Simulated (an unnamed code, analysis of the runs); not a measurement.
# Conductance against twist: 4,4'-biphenylene with direct metal-carbon ends, rings twisted by 0 degrees, between Ag (111) faces with adatoms, and onwards, part 2 of 3

Does the conductance go as the squared cosine of the twist?

unnamed code; DFT PBE, plane waves, PAW; transmission of a junction between electrodes.

So far, conductance at 300 K, interpolated from T(E) (G₀): step 3 (conductance and thermopower from T(E)) 0.00722.

### 4. Transmission, twist 20 degree

This step: DFT PBE, plane waves, PAW; transmission of a junction between electrodes (unnamed code).

One ring is turned to 20°, with its anchor, and the junction is built anew at the same bond lengths.

Contents of input.yaml:

```yaml
crystal:
  lattice:
    - [8.8034794258, 0.0, 0.0]
    - [4.4017397129, 7.6240368244, 0.0]
    - [0.0, 0.0, 25.4178183645]
  atoms:
    - { symbol: Ag, position: [0.833333333, 0.833333333, 0.0] }
    - { symbol: Ag, position: [0.833333333, 0.166666667, 0.0] }
    - { symbol: Ag, position: [0.833333333, 0.5, 0.0] }
    - { symbol: Ag, position: [0.166666667, 0.833333333, 0.0] }
    - { symbol: Ag, position: [0.166666667, 0.166666667, 0.0] }
    - { symbol: Ag, position: [0.166666667, 0.5, 0.0] }
    - { symbol: Ag, position: [0.5, 0.833333333, 0.0] }
    - { symbol: Ag, position: [0.5, 0.166666667, 0.0] }
    - { symbol: Ag, position: [0.5, 0.5, 0.0] }
    - { symbol: Ag, position: [0.944444444, 0.944444444, 0.094264723] }
    - { symbol: Ag, position: [0.944444444, 0.277777778, 0.094264723] }
    - { symbol: Ag, position: [0.944444444, 0.611111111, 0.094264723] }
    - { symbol: Ag, position: [0.277777778, 0.944444444, 0.094264723] }
    - { symbol: Ag, position: [0.277777778, 0.277777778, 0.094264723] }
    - { symbol: Ag, position: [0.277777778, 0.611111111, 0.094264723] }
    - { symbol: Ag, position: [0.611111111, 0.944444444, 0.094264723] }
    - { symbol: Ag, position: [0.611111111, 0.277777778, 0.094264723] }
    - { symbol: Ag, position: [0.611111111, 0.611111111, 0.094264723] }
    - { symbol: Ag, position: [0.055555556, 0.055555556, 0.188529447] }
    - { symbol: Ag, position: [0.055555556, 0.388888889, 0.188529447] }
    - { symbol: Ag, position: [0.055555556, 0.722222222, 0.188529447] }
    - { symbol: Ag, position: [0.388888889, 0.055555556, 0.188529447] }
    - { symbol: Ag, position: [0.388888889, 0.388888889, 0.188529447] }
    - { symbol: Ag, position: [0.388888889, 0.722222222, 0.188529447] }
    - { symbol: Ag, position: [0.722222222, 0.055555556, 0.188529447] }
    - { symbol: Ag, position: [0.722222222, 0.388888889, 0.188529447] }
    - { symbol: Ag, position: [0.722222222, 0.722222222, 0.188529447] }
    - { symbol: Ag, position: [0.5, 0.5, 0.27619564] }
    - { symbol: C, position: [0.500001085, 0.499999823, 0.360099379] }
    - { symbol: C, position: [0.657821254, 0.428354933, 0.387559048] }
    - { symbol: C, position: [0.657689282, 0.428482377, 0.442545354] }
    - { symbol: C, position: [0.500002196, 0.499998996, 0.471036746] }
    - { symbol: C, position: [0.342314284, 0.571517421, 0.44254558] }
    - { symbol: C, position: [0.342181511, 0.571645535, 0.387559279] }
    - { symbol: C, position: [0.500002374, 0.499998029, 0.52896311] }
    - { symbol: C, position: [0.645317554, 0.480868773, 0.557454604] }
    - { symbol: C, position: [0.64540486, 0.480930678, 0.612440956] }
    - { symbol: C, position: [0.500001805, 0.499997856, 0.639900621] }
    - { symbol: C, position: [0.354599566, 0.519063919, 0.612440643] }
    - { symbol: C, position: [0.354687615, 0.519125993, 0.557454313] }
    - { symbol: H, position: [0.781293523, 0.371939876, 0.366271725] }
    - { symbol: H, position: [0.782531466, 0.370485805, 0.463240671] }
    - { symbol: H, position: [0.217472739, 0.629515569, 0.463241074] }
    - { symbol: H, position: [0.218708727, 0.628061856, 0.366272146] }
    - { symbol: H, position: [0.75966435, 0.46731087, 0.536759352] }
    - { symbol: H, position: [0.758977399, 0.466433254, 0.633728304] }
    - { symbol: H, position: [0.241025512, 0.53356399, 0.633727829] }
    - { symbol: H, position: [0.240341334, 0.53268328, 0.536758814] }
    - { symbol: Ag, position: [0.5, 0.5, 0.72380436] }
    - { symbol: Ag, position: [0.277777778, 0.277777778, 0.811470553] }
    - { symbol: Ag, position: [0.277777778, 0.611111111, 0.811470553] }
    - { symbol: Ag, position: [0.277777778, 0.944444444, 0.811470553] }
    - { symbol: Ag, position: [0.611111111, 0.277777778, 0.811470553] }
    - { symbol: Ag, position: [0.611111111, 0.611111111, 0.811470553] }
    - { symbol: Ag, position: [0.611111111, 0.944444444, 0.811470553] }
    - { symbol: Ag, position: [0.944444444, 0.277777778, 0.811470553] }
    - { symbol: Ag, position: [0.944444444, 0.611111111, 0.811470553] }
    - { symbol: Ag, position: [0.944444444, 0.944444444, 0.811470553] }
    - { symbol: Ag, position: [0.388888889, 0.388888889, 0.905735277] }
    - { symbol: Ag, position: [0.388888889, 0.722222222, 0.905735277] }
    - { symbol: Ag, position: [0.388888889, 0.055555556, 0.905735277] }
    - { symbol: Ag, position: [0.722222222, 0.388888889, 0.905735277] }
    - { symbol: Ag, position: [0.722222222, 0.722222222, 0.905735277] }
    - { symbol: Ag, position: [0.722222222, 0.055555556, 0.905735277] }
    - { symbol: Ag, position: [0.055555556, 0.388888889, 0.905735277] }
    - { symbol: Ag, position: [0.055555556, 0.722222222, 0.905735277] }
    - { symbol: Ag, position: [0.055555556, 0.055555556, 0.905735277] }
kpoints:
  mp_grid: { grid: [4, 4, 1] }
scf:
  occupations: { method: fermi_dirac, width: 0.1 }
hamiltonian:
  xc: pbe
output:
  transmission: { leads: [[58, 8]], e_range: [-1.0, 1.0], de: 0.05, kmesh: [4, 4] }
  dos: { projected: true, e_range: [-5, 4] }
  write_potential: true
  write_density: true
  volumetric_format: npy
```

Started as:

```
$ dft run input.yaml --threads 16 --pin off --max-ram 61440MiB --backend cuda --events-out ev --progress --plain --runs-dir out --max-vram 78GiB
```

Numbers of over 12 decimals in the logs are rounded to 6 here.

Output:

```text
[...]
GPU FFT provider: cuFFT
GPU libraries: cuBLAS 13.8.1, cuFFT 12.4.0, cuSOLVER 12.3.2
[...]
Crystal: 67 atoms, lattice volume = 1705.994 Å³
Basis set: ecut = 420 eV, 33427 PW (Γ)
Bands: 570, of which v1, the nominal top of the filled ones, is band 475 counted from 1 (474 counted from 0)
Symmetry: 1 space group operations
[...]
k-points: 10 of 16 (time reversal used)
[...]
k-point 9: bands = [... 471 lower, 6.1266, 6.3565, 6.3852, 6.4104, 6.4148, 6.4217, 6.5268, 6.5839, ... 91 higher]
--- Transmission ---
  basis      : 583 plane waves across, 32 finite elements along
  points     : 10, standing for a mesh of 4 x 4
  on the GPU : 10 of these points
[...]
channels       : 7.437500e0 a spin
[...]
junction   : crystal 0 to crystal 0, 0.50 to 23.52 Å
    transmission   : 4.230651e-3 a spin
[...]
[key lines of the parts left out:]
SCF converged after 10 iterations
Free energy (F): -359884.803346 eV
Fermi energy:    6.289113 eV
```

Elapsed: 61 s, on 1 × NVIDIA GB200 with 16 threads of Arm Neoverse V2, shared host; peak memory 18 GiB; 9.5 min of CPU time.

The transmission at the computed energy nearest the Fermi level is 0.00423. The lead's Hamiltonian steps by 75.4 meV, which the program calls too much for a lead.

### 5. Landauer integrals

This step: Landauer integrals over the computed T(E), interpolated linearly between its energies (analysis of the runs above).

T(E) held rigid; rough near sharp steps of T(E). Table of conductance at 300 K by shift of the leads' level:

| shift of the leads' level (eV) | conductance at 300 K (G₀) |
| --- | --- |
| -0.650 | 0.276 |
| -0.600 | 0.452 |
| -0.550 | 0.322 |
| -0.500 | 0.135 |
| -0.450 | 0.0517 |
| -0.400 | 0.0249 |
| -0.350 | 0.0155 |
| -0.300 | 0.0112 |
| -0.250 | 0.00888 |
| -0.200 | 0.00731 |
| -0.150 | 0.00619 |
| -0.100 | 0.00536 |
| -0.050 | 0.00475 |
| 0.000 | 0.00442 |
| 0.050 | 0.00458 |
| 0.100 | 0.0049 |
| 0.150 | 0.00415 |
| 0.200 | 0.00324 |
| 0.250 | 0.00289 |
| 0.300 | 0.00364 |
| 0.350 | 0.00878 |
| 0.400 | 0.0261 |
| 0.450 | 0.0415 |
| 0.500 | 0.0226 |
| 0.550 | 0.00607 |
| 0.600 | 0.00215 |
| 0.650 | 0.00152 |

The thermopower is 4.15 μV/K. The Lorenz ratio is 1.12, where the Wiedemann-Franz law gives 1. These values rest on a semilocal level alignment and on the mesh across the current. Moving the level by up to 0.1 eV either way gives -9.5 to 20 μV/K.

### 6. Transmission, twist 40 degree

This step: DFT PBE, plane waves, PAW; transmission of a junction between electrodes (unnamed code).

One ring is turned to 40°, with its anchor, and the junction is built anew at the same bond lengths.

Edit input.yaml of step 4 so:

```diff
@@ -34,22 +34,22 @@
     - { symbol: Ag, position: [0.5, 0.5, 0.27619564] }
-    - { symbol: C, position: [0.500001085, 0.499999823, 0.360099379] }
-    - { symbol: C, position: [0.657821254, 0.428354933, 0.387559048] }
-    - { symbol: C, position: [0.657689282, 0.428482377, 0.442545354] }
-    - { symbol: C, position: [0.500002196, 0.499998996, 0.471036746] }
-    - { symbol: C, position: [0.342314284, 0.571517421, 0.44254558] }
-    - { symbol: C, position: [0.342181511, 0.571645535, 0.387559279] }
-    - { symbol: C, position: [0.500002374, 0.499998029, 0.52896311] }
-    - { symbol: C, position: [0.645317554, 0.480868773, 0.557454604] }
-    - { symbol: C, position: [0.64540486, 0.480930678, 0.612440956] }
-    - { symbol: C, position: [0.500001805, 0.499997856, 0.639900621] }
-    - { symbol: C, position: [0.354599566, 0.519063919, 0.612440643] }
-    - { symbol: C, position: [0.354687615, 0.519125993, 0.557454313] }
-    - { symbol: H, position: [0.781293523, 0.371939876, 0.366271725] }
-    - { symbol: H, position: [0.782531466, 0.370485805, 0.463240671] }
-    - { symbol: H, position: [0.217472739, 0.629515569, 0.463241074] }
-    - { symbol: H, position: [0.218708727, 0.628061856, 0.366272146] }
-    - { symbol: H, position: [0.75966435, 0.46731087, 0.536759352] }
-    - { symbol: H, position: [0.758977399, 0.466433254, 0.633728304] }
-    - { symbol: H, position: [0.241025512, 0.53356399, 0.633727829] }
-    - { symbol: H, position: [0.240341334, 0.53268328, 0.536758814] }
+    - { symbol: C, position: [0.500001328, 0.499999909, 0.360099379] }
+    - { symbol: C, position: [0.657821576, 0.428355046, 0.387559004] }
+    - { symbol: C, position: [0.657689764, 0.428482547, 0.442545311] }
+    - { symbol: C, position: [0.500002761, 0.499999196, 0.471036746] }
+    - { symbol: C, position: [0.342314766, 0.571517591, 0.442545623] }
+    - { symbol: C, position: [0.342181833, 0.571645649, 0.387559322] }
+    - { symbol: C, position: [0.500003106, 0.499998288, 0.52896311] }
+    - { symbol: C, position: [0.615414636, 0.535634807, 0.557454627] }
+    - { symbol: C, position: [0.615454829, 0.535739797, 0.612440979] }
+    - { symbol: C, position: [0.500002431, 0.499998099, 0.639900621] }
+    - { symbol: C, position: [0.384551237, 0.464255339, 0.61244062] }
+    - { symbol: C, position: [0.384592234, 0.464360584, 0.55745429] }
+    - { symbol: H, position: [0.781293784, 0.371939968, 0.366271648] }
+    - { symbol: H, position: [0.782532008, 0.370485996, 0.463240594] }
+    - { symbol: H, position: [0.21747328, 0.62951576, 0.463241151] }
+    - { symbol: H, position: [0.218708988, 0.628061948, 0.366272224] }
+    - { symbol: H, position: [0.705640432, 0.565376361, 0.536759393] }
+    - { symbol: H, position: [0.705476874, 0.564107278, 0.633728345] }
+    - { symbol: H, position: [0.294526898, 0.435890359, 0.633727788] }
+    - { symbol: H, position: [0.294367183, 0.434618446, 0.536758773] }
     - { symbol: Ag, position: [0.5, 0.5, 0.72380436] }
```

Output:

```text
[...]
GPU FFT provider: cuFFT
GPU libraries: cuBLAS 13.8.1, cuFFT 12.4.0, cuSOLVER 12.3.2
[...]
Crystal: 67 atoms, lattice volume = 1705.994 Å³
Basis set: ecut = 420 eV, 33427 PW (Γ)
Bands: 570, of which v1, the nominal top of the filled ones, is band 475 counted from 1 (474 counted from 0)
Symmetry: 1 space group operations
[...]
k-points: 10 of 16 (time reversal used)
[...]
k-point 9: bands = [... 471 lower, 6.1251, 6.3555, 6.3841, 6.4088, 6.4126, 6.4208, 6.5371, 6.5831, ... 91 higher]
--- Transmission ---
  basis      : 583 plane waves across, 32 finite elements along
  points     : 10, standing for a mesh of 4 x 4
  on the GPU : 10 of these points
[...]
channels       : 7.437500e0 a spin
[...]
junction   : crystal 0 to crystal 0, 0.50 to 23.52 Å
    transmission   : 1.302646e-3 a spin
[...]
[key lines of the parts left out:]
SCF converged after 10 iterations
Free energy (F): -359884.837946 eV
Fermi energy:    6.287934 eV
```

Wall time 64 s (1 × NVIDIA GB200 with 16 threads); peak memory 18 GiB; 10 min of CPU time.

The transmission at the computed energy nearest the Fermi level is 0.00130. The lead's Hamiltonian steps by 75.6 meV, which the program calls too much for a lead.

### 7. Landauer integrals

This step: Landauer integrals over the computed T(E), interpolated linearly between its energies (analysis of the runs above).

T(E) held rigid; rough near sharp steps of T(E). Table of conductance at 300 K by shift of the leads' level:

| shift of the leads' level (eV) | conductance at 300 K (G₀) |
| --- | --- |
| -0.650 | 0.316 |
| -0.600 | 0.122 |
| -0.550 | 0.0423 |
| -0.500 | 0.0176 |
| -0.450 | 0.00943 |
| -0.400 | 0.00602 |
| -0.350 | 0.00425 |
| -0.300 | 0.00324 |
| -0.250 | 0.00260 |
| -0.200 | 0.00215 |
| -0.150 | 0.00182 |
| -0.100 | 0.00159 |
| -0.050 | 0.00142 |
| 0.000 | 0.00130 |
| 0.050 | 0.00123 |
| 0.100 | 0.00117 |
| 0.150 | 0.00107 |
| 0.200 | 9.7e-4 |
| 0.300 | 0.00106 |
| 0.350 | 0.00201 |
| 0.400 | 0.00533 |
| 0.450 | 0.00838 |
| 0.500 | 0.00473 |
| 0.550 | 0.00152 |

The thermopower is 10.8 μV/K. The Lorenz ratio is 1.03, where the Wiedemann-Franz law gives 1. These values rest on a semilocal level alignment and on the mesh across the current. Moving the level by up to 0.1 eV either way gives 7.6 to 19 μV/K.

### 8. Transmission between the leads, twist 60 degree

This step: DFT PBE, plane waves, PAW; transmission of a junction between electrodes (unnamed code).

One ring is turned to 60°, with its anchor, and the junction is built anew at the same bond lengths.

Edit input.yaml of step 6 so:

```diff
@@ -4,3 +4,3 @@
     - [4.4017397129, 7.6240368244, 0.0]
-    - [0.0, 0.0, 25.4178183645]
+    - [0.0, 0.0, 25.4178183644]
   atoms:
@@ -34,22 +34,22 @@
     - { symbol: Ag, position: [0.5, 0.5, 0.27619564] }
-    - { symbol: C, position: [0.500001328, 0.499999909, 0.360099379] }
-    - { symbol: C, position: [0.657821576, 0.428355046, 0.387559004] }
-    - { symbol: C, position: [0.657689764, 0.428482547, 0.442545311] }
-    - { symbol: C, position: [0.500002761, 0.499999196, 0.471036746] }
-    - { symbol: C, position: [0.342314766, 0.571517591, 0.442545623] }
-    - { symbol: C, position: [0.342181833, 0.571645649, 0.387559322] }
-    - { symbol: C, position: [0.500003106, 0.499998288, 0.52896311] }
-    - { symbol: C, position: [0.615414636, 0.535634807, 0.557454627] }
-    - { symbol: C, position: [0.615454829, 0.535739797, 0.612440979] }
-    - { symbol: C, position: [0.500002431, 0.499998099, 0.639900621] }
-    - { symbol: C, position: [0.384551237, 0.464255339, 0.61244062] }
-    - { symbol: C, position: [0.384592234, 0.464360584, 0.55745429] }
-    - { symbol: H, position: [0.781293784, 0.371939968, 0.366271648] }
-    - { symbol: H, position: [0.782532008, 0.370485996, 0.463240594] }
-    - { symbol: H, position: [0.21747328, 0.62951576, 0.463241151] }
-    - { symbol: H, position: [0.218708988, 0.628061948, 0.366272224] }
-    - { symbol: H, position: [0.705640432, 0.565376361, 0.536759393] }
-    - { symbol: H, position: [0.705476874, 0.564107278, 0.633728345] }
-    - { symbol: H, position: [0.294526898, 0.435890359, 0.633727788] }
-    - { symbol: H, position: [0.294367183, 0.434618446, 0.536758773] }
+    - { symbol: C, position: [0.500001475, 0.500000102, 0.360099379] }
+    - { symbol: C, position: [0.657821771, 0.428355303, 0.387558977] }
+    - { symbol: C, position: [0.657690054, 0.428482931, 0.442545283] }
+    - { symbol: C, position: [0.500003101, 0.499999645, 0.471036746] }
+    - { symbol: C, position: [0.342315056, 0.571517975, 0.442545651] }
+    - { symbol: C, position: [0.342182028, 0.571645906, 0.38755935] }
+    - { symbol: C, position: [0.500003548, 0.499998871, 0.52896311] }
+    - { symbol: C, position: [0.571591081, 0.586102857, 0.557454636] }
+    - { symbol: C, position: [0.57157929, 0.586238236, 0.612440988] }
+    - { symbol: C, position: [0.500002799, 0.499998622, 0.639900621] }
+    - { symbol: C, position: [0.428427781, 0.41375816, 0.61244061] }
+    - { symbol: C, position: [0.428416805, 0.413893916, 0.557454281] }
+    - { symbol: H, position: [0.781293941, 0.371940176, 0.366271599] }
+    - { symbol: H, position: [0.782532335, 0.370486428, 0.463240545] }
+    - { symbol: H, position: [0.217473607, 0.629516192, 0.4632412] }
+    - { symbol: H, position: [0.218709146, 0.628062156, 0.366272273] }
+    - { symbol: H, position: [0.626813324, 0.655556611, 0.536759409] }
+    - { symbol: H, position: [0.627192845, 0.654049073, 0.633728362] }
+    - { symbol: H, position: [0.372811411, 0.345949352, 0.633727772] }
+    - { symbol: H, position: [0.373195466, 0.344439706, 0.536758757] }
     - { symbol: Ag, position: [0.5, 0.5, 0.72380436] }
```

Output:

```text
[...]
GPU FFT provider: cuFFT
GPU libraries: cuBLAS 13.8.1, cuFFT 12.4.0, cuSOLVER 12.3.2
[...]
Crystal: 67 atoms, lattice volume = 1705.994 Å³
Basis set: ecut = 420 eV, 33427 PW (Γ)
Bands: 570, of which v1, the nominal top of the filled ones, is band 475 counted from 1 (474 counted from 0)
Symmetry: 1 space group operations
[...]
k-points: 10 of 16 (time reversal used)
[...]
k-point 9: bands = [... 471 lower, 6.1211, 6.3572, 6.3857, 6.4099, 6.4134, 6.4224, 6.5461, 6.5862, ... 91 higher]
--- Transmission ---
  basis      : 583 plane waves across, 32 finite elements along
  points     : 10, standing for a mesh of 4 x 4
  on the GPU : 10 of these points
[...]
channels       : 7.687500e0 a spin
[...]
junction   : crystal 0 to crystal 0, 0.50 to 23.52 Å
    transmission   : 9.193585e-4 a spin
[...]
[key lines of the parts left out:]
SCF converged after 10 iterations
Free energy (F): -359884.791868 eV
Fermi energy:    6.289357 eV
```

Wall time 75 s (1 × NVIDIA GB200 with 16 threads); peak memory 18 GiB.

The transmission at the computed energy nearest the Fermi level is 9.2e-4. The lead's Hamiltonian steps by 75.8 meV, which the program calls too much for a lead.

### 9. Landauer integrals

This step: Landauer integrals over the computed T(E), interpolated linearly between its energies (analysis of the runs above).

The thermopower is 26.4 μV/K. The Lorenz ratio is 1.07, where the Wiedemann-Franz law gives 1. These values rest on a semilocal level alignment and on the mesh across the current. Moving the level by up to 0.1 eV either way gives 20 to 35 μV/K.

(Part 2 of 3 ends here.)

[Logs are printed without paths, hosts, clocks, repeated set-up lines and the standing remarks that a program may print on its own settings, such as how far it seeks lower states.]

[Hosts, paths, dates, database ids (printed as entryN), source tags and the programs' standing remarks are cut or masked in the printed files.]
